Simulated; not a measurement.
# V2CO2 monolayer: phonon inputs changed, part 2 of 2

Which inputs matter for the phonons of V2CO2 monolayer, and which break the run?

DFT PBEsol, scalar-relativistic, plane waves, PAW.

So far, highest frequency on the path or at a solved wavevector (cm⁻¹): step 3 (response at finite wavevector) 765.

## (5) Test: Fermi-Dirac smearing 0.025 eV

The change under test: Fermi-Dirac smearing 0.025 eV. Smearing changes how the states near the Fermi level or the gap screen a displacement. Against the base run the input also has a 2×2×1 q mesh and a 18×18×1 k mesh.

input.yaml reads:

```yaml
crystal:
  lattice:
    - [2.8642446253, 0.0, 0.0]
    - [-1.4321223127, 2.4805086082, 0.0]
    - [0.0, 0.0, 32.6]
  atoms:
    - { symbol: C, position: [0.0, 0.0, 0.3067484663] }
    - { symbol: V, position: [0.3333333333, 0.6666666667, 0.3428869841] }
    - { symbol: V, position: [0.6666666667, 0.3333333333, 0.2706099485] }
    - { symbol: O, position: [0.6666666667, 0.3333333333, 0.3739071961] }
    - { symbol: O, position: [0.3333333333, 0.6666666667, 0.2395897365] }
  periodic: [true, true, false]
kpoints:
  mp_grid: { grid: [18, 18, 1] }
hamiltonian:
  xc: pbesol
scf:
  occupations: { method: fermi_dirac, width: 0.025 }
output:
  eigenvalues: true
phonons:
  method: dfpt
  qmesh: [2, 2, 1]
  temperatures: { t_max: 1000, t_step: 50 }
  qpath:
    path:
      - [0.0, 0.0, 0.0]
      - [0.5, 0.0, 0.0]
      - [0.33333333, 0.33333333, 0.0]
      - [0.0, 0.0, 0.0]
    npoints: 10
```

On the command line:

```console
dft run input.yaml --threads 8 --pin off --max-ram 14336MiB --backend cpu --events-out ev --progress --plain --runs-dir out
```

Numbers of over 12 decimals in the logs are rounded to 6 here.

Output:

```text
Warning: crystal.symmetry: narrowed to the stabiliser of the run's FFT grids — unitary ops 12 → 6. A phonons.method: dfpt run fills in the rows of the dynamical matrix that it does not solve by its symmetry operations, which is exact only for operations that map its FFT grids onto themselves: filled in by any other, the frequencies could depend on the order in which like atoms are typed, or, by more than the grids' own error, on where the crystal sits among the grids' points. Excluded: 6 operations. The run can therefore solve more perturbations, solve them on more k-points, or both, and cost more. [rest of the remark cut]
Engine: dft, aarch64-unknown-linux-gnu
Pseudopotentials: kind: paw
Pseudopotential: C, paw, valence charge 4, recommended cutoff 420 eV (normal), C.paw
Pseudopotential: V, paw, valence charge 13, recommended cutoff 420 eV (normal), V.paw
Pseudopotential: O, paw, valence charge 6, recommended cutoff 420 eV (normal), O.paw
Functional definition: PBEsol
  exchange = pbesol_x
  correlation = pbesol_c
Crystal: 5 atoms, lattice volume = 231.616 Å³
Basis set: ecut = 420 eV, 4513 PW (Γ), exchange–correlation on 40×40×450 points (8 copies of the dense FFT grid, shifted against one another)
Bands: 26, of which v1, the nominal top of the filled ones, is band 21 counted from 1 (20 counted from 0)
Symmetry: 12 space group operations
k-points: 37 of 324 (irreducible under 6 space group operations, time reversal used)
Non-local potential: C, projectors of the file, l = 0: 2, l = 1: 2, l = 2: 1
Non-local potential: V, projectors of the file, l = 0: 3, l = 1: 2, l = 2: 3, l = 3: 1
Non-local potential: O, projectors of the file, l = 0: 2, l = 1: 2, l = 2: 1
PAW form: soft (Blöchl's): semilocal exchange-correlation on the pseudo side does not see the compensation charge
PAW frozen core: C, regenerated for the run's functional, and the local potential with it (the file was generated under x = pbe(κ = 0.804, μ = 0.219515), c = pbe(β = 0.066725))
PAW frozen core: V, regenerated for the run's functional, and the local potential with it (the file was generated under x = pbe(κ = 0.804, μ = 0.219515), c = pbe(β = 0.066725))
PAW frozen core: O, regenerated for the run's functional, and the local potential with it (the file was generated under x = pbe(κ = 0.804, μ = 0.219515), c = pbe(β = 0.066725))
PAW one-centre angular grid: C, 110 points (default); XC on 64 Gauss nodes
PAW one-centre angular grid: V, 590 points (default); XC on 64 Gauss nodes
PAW one-centre angular grid: O, 110 points (default); XC on 64 Gauss nodes
Initial density: superposition of atomic densities (neutral atoms: chi_scale 0, normalization atom), corrected by the library's trained network
Initial wavefunctions: pseudopotential atomic-orbital guess
Functional: x = pbesol(κ = 0.804, μ = 0.123457), c = pbesol(β = 0.046)
SCF iter   1: F=—  HF=-7141.523144 eV  |F-HF|=—  |Δ(HF+E_count)|=         —  Δρ=6.22e-3  dr2=6.31e-2  ethr=1.77e-3  ⟨swp⟩=11.6  Hψ=6583  notcnv=0
preconditioner: auto → LDOS  [metal: Δε(μ)=0.050 eV  Ē_g=8.088 eV  σ=0.025 eV  W_gap=0.38  n_scr=20 (ndim 8)  ℏωp=12.4 eV  f_vac=0.782  D(μ)=1.38/eV (n_scr^D=10)  β→1.0]
SCF iter   2: F=—  HF=-7141.517880 eV  |F-HF|=—  |Δ(HF+E_count)|=   5.26e-3  Δρ=5.00e-3  dr2=3.95e-2  ethr=1.50e-4  ⟨swp⟩=4.8  Hψ=3348  notcnv=0
SCF iter   3: F=—  HF=-7141.506961 eV  |F-HF|=—  |Δ(HF+E_count)|=   1.09e-2  Δρ=5.41e-4  dr2=7.45e-4  ethr=9.41e-5  ⟨swp⟩=3.3  Hψ=1995  notcnv=0
SCF iter   4: F=—  HF=-7141.507020 eV  |F-HF|=—  |Δ(HF+E_count)|=   5.89e-5  Δρ=1.74e-4  dr2=6.78e-5  ethr=1.77e-6  ⟨swp⟩=3.8  Hψ=2504  notcnv=0
SCF iter   5: F=—  HF=-7141.507021 eV  |F-HF|=—  |Δ(HF+E_count)|=   1.26e-6  Δρ=4.49e-5  dr2=3.14e-6  ethr=1.61e-7  ⟨swp⟩=4.0  Hψ=2295  notcnv=0
SCF iter   6: F=—  HF=-7141.507024 eV  |F-HF|=—  |Δ(HF+E_count)|=   3.19e-6  Δρ=1.64e-5  dr2=4.88e-7  ethr=7.48e-9  ⟨swp⟩=3.2  Hψ=2030  notcnv=0
SCF iter   7: F=—  HF=-7141.507024 eV  |F-HF|=—  |Δ(HF+E_count)|=   2.33e-7  Δρ=4.59e-6  dr2=6.72e-8  ethr=1.16e-9  ⟨swp⟩=3.1  Hψ=1984  notcnv=0
SCF iter   8: F=—  HF=-7141.507024 eV  |F-HF|=—  |Δ(HF+E_count)|=   1.57e-8  Δρ=1.39e-6  dr2=3.76e-9  ethr=1.60e-10  ⟨swp⟩=3.7  Hψ=2121  notcnv=0
SCF iter   9: F=—  HF=-7141.507024 eV  |F-HF|=—  |Δ(HF+E_count)|=   4.86e-9  Δρ=3.90e-7  dr2=2.71e-10  ethr=8.95e-12  ⟨swp⟩=3.2  Hψ=2009  notcnv=0
SCF iter  10: F=—  HF=-7141.507024 eV  |F-HF|=—  |Δ(HF+E_count)|=   1.05e-9  Δρ=8.86e-8  dr2=1.42e-11  ethr=1.00e-12  ⟨swp⟩=3.3  Hψ=2121  notcnv=0
SCF iter  11: F=-7141.507024 eV  HF=-7141.507024 eV  |F-HF|=1.60e-10  |Δ(HF+E_count)|=  1.55e-10  Δρ=2.07e-8  dr2=4.09e-13  ethr=1.00e-12  ⟨swp⟩=11.3  Hψ=6759  notcnv=0
SCF 1 converged in 11 iterations: F = -7141.507024 eV  dr2 = 4.09e-13
[...]
phonons: the bands overlap, so this run is a metal and interpolates without the dipole-dipole term. If the crystal is really an insulator or semiconductor, its LO-TO splitting is missing
NSCF: frozen V_eff on 37 k-points
WARN: eigensolver did not converge (k=2): 1 band(s) unlocked after 2 eigensolves, warm-restarted (20 sweeps on the last) at ethr=1.24e-12 eV (storage-precision floor; scheduled 1.00e-12 eV) (lowest unlocked band 25, counted from 0; max residual 6.41e-6 eV among the unlocked bands, 6.41e-6 eV over every band; other slots of this pass that fall short are told together in one closing line; warning suppressed until the next SCF loop or pass starts)
NSCF: frozen V_eff on 91 k-points
DFPT response loops at q = (0, 0, 0) (fractional): preconditioner auto → none (partly filled bands, converged f_vac=0.780); β = 0.50; Broyden in place of MSR1
```

The job ended after 63 s (8 threads of Arm Neoverse V1, shared host; peak memory 1.6 GiB).

The run was cut off at the time limit after its SCF cycle had converged; no result of it is taken.

The program's message: “Warning: render”

## (6) Test: a typed displacement of 0.03 Å

The change under test: a typed displacement of 0.03 Å. A short step drowns in force noise and a long one picks up anharmonic terms. Against the base run the input also has finite displacements, to which this key belongs, in place of linear response, in the unit cell and a 18×18×1 k mesh.

input.yaml, the sections that differ from step 5:

```yaml
scf:
  occupations: { method: methfessel_paxton, width: 0.15 }
phonons:
  method: fd
  supercell: [1, 1, 1]
  amplitude: 0.03
# crystal, kpoints, hamiltonian, output: as in step 5
```

Output:

```text
[...]
Crystal: 5 atoms, lattice volume = 231.616 Å³
Basis set: ecut = 420 eV, 4513 PW (Γ), exchange–correlation on 40×40×450 points (8 copies of the dense FFT grid, shifted against one another)
Bands: 26, of which v1, the nominal top of the filled ones, is band 21 counted from 1 (20 counted from 0)
Symmetry: 12 space group operations
k-points: 37 of 324
[...]
SCF iter   1: F=—  HF=-7141.521165 eV  |F-HF|=—  |Δ(HF+E_count)|=         —  Δρ=6.22e-3  dr2=6.30e-2  ethr=1.77e-3  ⟨swp⟩=10.0  Hψ=6463  notcnv=0
[...]
SCF iter   9: F=-7141.505040 eV  HF=-7141.505040 eV  |F-HF|=1.43e-9  |Δ(HF+E_count)|=   8.00e-9  S|Δr|=    0.00e0  Δρ=3.57e-7  dr2=2.44e-10  ethr=2.38e-12  ⟨swp⟩=11.1  Hψ=5837  notcnv=0
SCF 1 converged in 9 iterations: F = -7141.505040 eV  dr2 = 2.44e-10
[...]
Symmetry: 2 space group operations
k-points: 91 of 324 (time reversal used)
[...]
iter 1 solved again at ethr=1.54e-5 eV; its pass at ethr=3.10e-3 eV (dr2=6.46e-3 eV) is discarded
[...]
SCF iter   8: F=-7141.497232 eV  HF=-7141.497232 eV  |F-HF|=7.46e-11  |Δ(HF+E_count)|=  3.00e-10  S|Δr|=    0.00e0  Δρ=1.93e-7  dr2=6.13e-11  ethr=1.00e-12  ⟨swp⟩=8.4  Hψ=13385  notcnv=0
SCF 2 converged in 8 iterations: F = -7141.497232 eV  dr2 = 6.13e-11
Symmetry: 6 space group operations
k-points: 37 of 324 (time reversal used)
[...]
SCF iter  12: F=-7141.494504 eV  HF=-7141.494504 eV  |F-HF|=4.46e-11  |Δ(HF+E_count)|=  2.07e-10  S|Δr|=    0.00e0  Δρ=5.91e-8  dr2=5.54e-12  ethr=1.00e-12  ⟨swp⟩=7.6  Hψ=4802  notcnv=0
SCF 3 converged in 12 iterations: F = -7141.494504 eV  dr2 = 5.54e-12
[...]
SCF iter   7: F=-7141.494504 eV  HF=-7141.494504 eV  |F-HF|=1.30e-10  |Δ(HF+E_count)|=  2.34e-10  S|Δr|=    0.00e0  Δρ=1.68e-7  dr2=8.06e-11  ethr=1.00e-12  ⟨swp⟩=5.8  Hψ=6125  notcnv=0
SCF 4 converged in 7 iterations: F = -7141.494504 eV  dr2 = 8.06e-11
[...]
SCF iter  10: F=-7141.500413 eV  HF=-7141.500413 eV  |F-HF|=1.74e-10  |Δ(HF+E_count)|=  1.90e-10  S|Δr|=    0.00e0  Δρ=5.56e-8  dr2=6.86e-12  ethr=1.00e-12  ⟨swp⟩=7.4  Hψ=11563  notcnv=0
SCF 5 converged in 10 iterations: F = -7141.500413 eV  dr2 = 6.86e-12
[...]
SCF iter   9: F=-7141.500765 eV  HF=-7141.500765 eV  |F-HF|=5.82e-11  |Δ(HF+E_count)|=  1.24e-10  S|Δr|=    0.00e0  Δρ=9.48e-8  dr2=2.24e-11  ethr=1.00e-12  ⟨swp⟩=7.0  Hψ=11162  notcnv=0
SCF 6 converged in 9 iterations: F = -7141.500765 eV  dr2 = 2.24e-11
[...]
SCF iter   9: F=-7141.499425 eV  HF=-7141.499425 eV  |F-HF|=1.02e-9  |Δ(HF+E_count)|=   1.88e-8  S|Δr|=    0.00e0  Δρ=1.29e-7  dr2=6.01e-11  ethr=1.00e-12  ⟨swp⟩=8.2  Hψ=13071  notcnv=0
SCF 7 converged in 9 iterations: F = -7141.499425 eV  dr2 = 6.01e-11
[...]
SCF iter   8: F=-7141.499076 eV  HF=-7141.499076 eV  |F-HF|=1.88e-10  |Δ(HF+E_count)|=   5.86e-9  S|Δr|=    0.00e0  Δρ=1.01e-7  dr2=2.38e-11  ethr=1.00e-12  ⟨swp⟩=7.7  Hψ=12383  notcnv=0
SCF 8 converged in 8 iterations: F = -7141.499076 eV  dr2 = 2.38e-11
SCF converged after 9 iterations
[...]
Free energy (F): -7141.505040 eV
[...]
Internal energy: -7141.505823 eV  (E = F + TS)
E sigma→0 (E₀):  -7141.505236 eV
Entropy (-TS):   0.000783 eV (0.157 meV/atom)
Fermi energy:    -6.585264 eV
[...]
--- Forces (eV/Å), atoms counted from 1 ---
  atom   1  C      0.00000000     0.00000000     0.00000000
  atom   2  V     -0.00000000     0.00000000     0.00060483
  atom   3  V      0.00000000     0.00000000    -0.00060483
  atom   4  O      0.00000000     0.00000000    -0.00036096
  atom   5  O     -0.00000000    -0.00000000     0.00036096
  max |Σ_I F_I| component: 3.70e-17 eV/Å
--- Band table (eV; the first three rows and the last of 37) ---
  k-point 0: bands = [... 17 lower, -8.1697, -7.4402, -7.4402, -7.3445, -7.3445, -6.2425, -6.2209, -6.2209, ... 1 higher]
  k-point 1: bands = [... 17 lower, -8.1025, -8.0251, -7.9129, -7.0389, -6.9022, -6.2803, -6.1854, -6.0498, ... 1 higher]
  k-point 2: bands = [... 17 lower, -8.8265, -8.3933, -8.0063, -7.0454, -6.5935, -6.1235, -5.9873, -5.8046, ... 1 higher]
  k-point 36: bands = [... 17 lower, -10.8510, -10.1708, -10.1708, -6.3369, -6.0820, -6.0820, -4.9303, -4.9303, ... 1 higher]
--- Phonons: 7 displaced members + reference (amplitude 0.03 Å, Σ member SCF iterations 63) ---
  symmetry images taken by strict's conditions (phonons.symmetry_images: auto; settled by no image being taken that strict refuses)
  ASR residual: 3.666e-2 → 0.000e0 eV/Å²; symmetrization residual: 1.860e-2 eV/Å²
  largest component of a force at the reference: 6.0e-4 eV/Å
  ASR residual per site (eV/Å²): 3.67e-2 1.18e-2 1.18e-2 9.02e-3 9.02e-3
[...]
zero-point energy: 0.352236 eV/cell   skipped modes (ω ≤ 0): 3   left out of the sums: 3.20e-4 of the cell's modes: C_V's classical limit lies that fraction below 3 k_B per atom; for a crystal, a wire or a layer, F and S can be off by more, and a phonons.interpolated_qmesh denser along its periods is the remedy for the sampling
```

Run time: 49 s. Hardware: 8 threads; peak memory 0.98 GiB; 6.3 min of CPU time.

This step gave:

* sum-rule residual before enforcement: 0.03666 eV/Å²
* highest optical mode at the zone centre (no LO-TO term): 760.5 cm⁻¹
* lowest optical zone-centre mode: 100.2 cm⁻¹

Patterns of degenerate modes are one choice out of their space. The modes at Γ (shares of kinetic energy by element, %):

| mode | frequency (cm⁻¹) | symmetry | C % | V % | O % |
| --- | --- | --- | --- | --- | --- |
| 1 | 0.0 | acoustic | 8 | 70 | 22 |
| 2 | 0.0 | acoustic | 8 | 70 | 22 |
| 3 | 0.0 | acoustic | 8 | 70 | 22 |
| 4 | 100.2 | Eg | 0 | 100 | 0 |
| 5 | 100.2 | Eg | 0 | 100 | 0 |
| 6 | 299.3 | A1g | 0 | 75 | 25 |
| 7 | 321.7 | Eg | 0 | 0 | 100 |
| 8 | 321.7 | Eg | 0 | 0 | 100 |
| 9 | 368.4 | Eu | 0 | 25 | 75 |
| 10 | 368.4 | Eu | 0 | 25 | 75 |
| 11 | 596.4 | A1g | 0 | 25 | 75 |
| 12 | 599.8 | A2u | 0 | 24 | 76 |
| 13 | 654.9 | Eu | 92 | 5 | 3 |
| 14 | 654.9 | Eu | 92 | 5 | 3 |
| 15 | 760.5 | A2u | 92 | 7 | 2 |

With finite displacements and a typed displacement of 0.03 Å in place of linear response, the modes at Γ move by up to 2.9 cm⁻¹.

## (7) Outcome

* highest optical mode at the zone centre (no LO-TO term), base: 760 cm⁻¹
* lowest optical zone-centre mode, base: 98.1 cm⁻¹
* highest optical mode at the zone centre (no LO-TO term), a typed displacement of 0.03 Å: 761 cm⁻¹
* lowest optical zone-centre mode, a typed displacement of 0.03 Å: 100 cm⁻¹

In words: With a path without a q mesh the run was refused at the start: a path without a q mesh. With Fermi-Dirac smearing 0.025 eV the run was stopped at its time limit after 63 s, which says nothing on the setting. With finite displacements and a typed displacement of 0.03 Å in place of linear response, the modes at Γ move by up to 2.9 cm⁻¹. With no gap, or one that is small against the smearing, the frequencies hang on the k mesh and the smearing, most of all near Kohn anomalies. The phonon runs are without spin polarisation, although V often carries a moment. In a sheet or slab the interpolated bending branch near Γ is rough, since the rotational sum rule isn't imposed. The starting cell was built on a prototype and not taken from a measurement. These are harmonic frequencies at zero temperature: anharmonic shifts, linewidths and thermal expansion are left out.

[Logs are printed without paths, hosts, clocks, repeated set-up lines and the standing remarks that a program may print on its own settings, such as how far it seeks lower states.]

[Hosts, paths, dates, database ids (printed as entryN), source tags and the programs' standing remarks are cut or masked in the printed files.]
